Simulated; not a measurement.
**Tl2PtC2 (built on the sites of a database entry of Na2PdC2): phonons and vibrational spectra**

It takes space group P-3m1 (No. 164, trigonal). Conventional cell: a = 4.907 Å, b = 4.907 Å, c = 5.210 Å, α = 90.00°, β = 90.00°, γ = 120.00°. Nearest to Tl lie 3 C at 2.98 Å and 3 Pt at 3.02 Å. Pt has 2 C at 1.97 Å and 6 Tl at 3.02 Å nearest. Nearest to C lie 1 C at 1.27 Å and 1 Pt at 1.97 Å. Farther neighbours are not listed.

* method: DFT PBEsol, scalar-relativistic, plane waves, PAW
* program: unnamed code
* settings of one run: cutoff 420 eV, 10×10×6 k-mesh, 2×2×2 q-mesh, Methfessel-Paxton occupations, smearing width 0.15 eV
* cost: 2 runs, 5.8 min in all on 8 threads of Arm Neoverse V2, shared host (the runs of this entry)
* notes: The structure was built from a prototype and need not be the compound’s stable phase. The program’s warnings: phonon interpolation lacks quadrupole term and vibrations at or below zero. With no gap, or one that is small against the smearing, the frequencies hang on the k mesh and the smearing, most of all near Kohn anomalies. Spin-orbit coupling is left out, which can matter for the heavy elements here. The starting cell was built on a prototype and not taken from a measurement, so the phase need not exist. An optical mode within 15 cm⁻¹ of zero is at the mercy of small errors in the force constants, and even its sign is uncertain. These are harmonic frequencies at zero temperature: anharmonic shifts, linewidths and thermal expansion are left out.
* space group (within 0.01 Å): P-3m1
* volume per atom: 21.7 Å³
* electronic character: no gap on this mesh
* highest optical mode at the zone centre (no LO-TO term): 1817 cm⁻¹
* lowest optical zone-centre mode: 11.5 cm⁻¹
* lowest mode on the q mesh (acoustic modes at Γ apart): -16.8 cm⁻¹
* highest frequency on the path or at a solved wavevector: 1817 cm⁻¹
* imaginary modes on the 2×2×2 q mesh: yes

Modes are clearly imaginary (beyond 10i cm⁻¹) at 1 of the 4 irreducible wavevectors, most at q = (0, -0.5, 0) (16.8i cm⁻¹), so this structure is not a minimum of the energy. The optical modes at Γ span 11 to 1817 cm⁻¹.

[Hosts, paths, dates, database ids (printed as entryN), source tags and the programs' standing remarks are cut or masked in the printed files.]
